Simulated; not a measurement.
# Calculated records

```json
{"subject": "Lattice dynamics of GeBi (built on the sites of a database entry of GeAs)", "lattice_ang": [[-2.0486, 2.0486, 3.3366], [2.0486, -2.0486, 3.3366], [2.0486, 2.0486, -3.3366]], "atoms": [["Ge", 0.9979, 0.9979, 1.0], ["Bi", 0.4161, 0.4161, 1.0]], "method": "DFT r2SCAN, scalar-relativistic, plane waves, PAW", "program": "unnamed code", "settings_of_one_run": "cutoff 500 eV, 16×16×16 k-mesh, Methfessel-Paxton occupations, smearing width 0.2 eV", "cost": "1 run, 3.9 min in all on 8 threads of Intel Xeon Platinum 8559C (Emerald Rapids), shared host (the runs of this entry)", "notes": "The structure was built from a prototype and need not be the compound’s stable phase. With no gap, or one that is small against the smearing, the frequencies hang on the k mesh and the smearing, most of all near Kohn anomalies. The phonon runs are without spin polarisation, although the cell has an odd electron count. Spin-orbit coupling is left out, which can matter for the heavy elements here. The starting cell was built on a prototype and not taken from a measurement, so the phase need not exist. These are harmonic frequencies at zero temperature: anharmonic shifts, linewidths and thermal expansion are left out.", "results": {"space_group_within_0p01_a": "I4mm", "volume_per_atom": "28.0 Å³", "electronic_character": "no gap on this mesh", "highest_optical_mode_at_the_zone_centre_no_lo_to_term": "169 cm⁻¹", "lowest_optical_zone_centre_mode": "128 cm⁻¹", "imaginary_modes_at_gamma_the_only_wavevector_solved": "none"}}
```

[Logs are printed without paths, hosts, clocks, repeated set-up lines and the standing remarks that a program may print on its own settings, such as how far it seeks lower states.]

[Hosts, paths, dates, database ids (printed as entryN), source tags and the programs' standing remarks are cut or masked in the printed files.]
